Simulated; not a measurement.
Entries from a set of simulations; values are calculated unless marked as measured.

```cif
data_cazrs2cl2
_symmetry_space_group_name_H-M 'P 1'
_symmetry_Int_Tables_number 1
_cell_length_a 3.7267
_cell_length_b 3.7267
_cell_length_c 48.1452
_cell_angle_alpha 90.000
_cell_angle_beta 90.000
_cell_angle_gamma 120.000
_cell_volume 579.06
loop_
_atom_site_label
_atom_site_type_symbol
_atom_site_fract_x
_atom_site_fract_y
_atom_site_fract_z
_atom_site_occupancy
S1 S 0.66667 0.33333 0.40918 1
Zr2 Zr 0.00000 0.00000 0.43821 1
S3 S 0.33333 0.66667 0.46714 1
Cl4 Cl 0.00000 0.00000 0.52653 1
Ca5 Ca 0.33333 0.66667 0.55857 1
Cl6 Cl 0.66667 0.33333 0.59082 1
_calc_subject 'The stack of 1T-ZrS2 under 1T-CaCl2, shifted by a third of the diagonal between two gates'
_calc_method 'plane-wave DFT, PBEsol-D3(BJ), built-in PAW (and 1 further level or step)'
_calc_program 'unnamed code'
_calc_settings_of_one_run 'cutoff 420 eV, 24×24×1 k-mesh, smearing width 0.05 eV, 2 layers, stack of 1T-ZrS2 under 1T-CaCl2, shifted by a third of the diagonal, gates two, opposite, displacement field 0, PAW set soft 2, distance from the layer to a gate 6 Å'
_calc_cost '9 runs, 5.4 min in all on 4 threads of Intel Xeon Platinum 8488C (Sapphire Rapids), shared host (the runs of this entry)'
_calc_notes 'Spin-orbit coupling is left out.'
_calc_gap_with_uncharged_gates '1.35 eV'
_calc_electrostatic_distance_between_the_gates '12.2 Å'
_calc_geometric_distance_between_the_gates '20.7 Å'
_calc_gap_at_3p62_v_nm '1.35 eV'
```

[Logs are printed without paths, hosts, clocks, repeated set-up lines and the standing remarks that a program may print on its own settings, such as how far it seeks lower states.]

[Hosts, paths, dates, database ids (printed as entryN), source tags and the programs' standing remarks are cut or masked in the printed files.]

[Maps of the electrostatic potential energy from the program leave out the sawtooth potential of an applied field or a dipole correction, so their vacuum need not be flat; planar profiles and work functions include it.]
